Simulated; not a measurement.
```
TiSiB in the AlB2 type: phonon-mediated transition temperature
1.0
     3.44166    0.00000    0.00000
    -1.72083    2.98056    0.00000
     0.00000    0.00000    3.38227
Ti B Si
1 1 1
Direct
  0.00000 0.00000 0.00000
  0.33333 0.66667 0.50000
  0.66667 0.33333 0.50000
# method: DFT PBE, scalar-relativistic, plane waves, PAW; PAW set soft_1
# program: unnamed code
# settings of one run: cutoff 420 eV, 9×9×9 k-mesh, Methfessel-Paxton occupations, smearing width 0.2 eV, 18×18×12 scattering mesh, 3×3×3 q-mesh, PAW set soft 1
# cost: 9 runs, 17 min in all on 4 threads of Arm Neoverse V1, shared host (the runs of this entry)
# notes: The structure was built from a prototype and need not be the compound’s stable phase. The resistivity is not converged: the component that moves most changes by 15 % between the two finest meshes at 300 K. The structure is a hand-built model. By the run’s own test λ is not converged in the fine mesh: it moves by 11 % between the two finest. The run’s transport test calls it not converged in the mesh; ρ(300 K) moves by 15 % in the component that moves most. The compound is a prototype filled by a generator; whether it can be made, and whether it orders so, was not tested. μ* is a typed number, phonons are harmonic, and spin fluctuations are left out; [rest of the remark cut]
# meshes: q 3×3×3, k 9×9×9, scattering 18×18×12
# coupling constant λ: 1.30
# log mean phonon energy ħω_log: 19.1 meV
# Allen–Dynes Tc at μ* = 0.1: 24.4 K
# Allen–Dynes Tc at μ* = 0.13: 21.6 K
# anisotropic Eliashberg Tc at μ* = 0.1: 24.1 K
# anisotropic Eliashberg Tc at μ* = 0.13: 21.2 K
```

[Logs are printed without paths, hosts, clocks, repeated set-up lines and the standing remarks that a program may print on its own settings, such as how far it seeks lower states.]

[Hosts, paths, dates, database ids (printed as entryN), source tags and the programs' standing remarks are cut or masked in the printed files.]
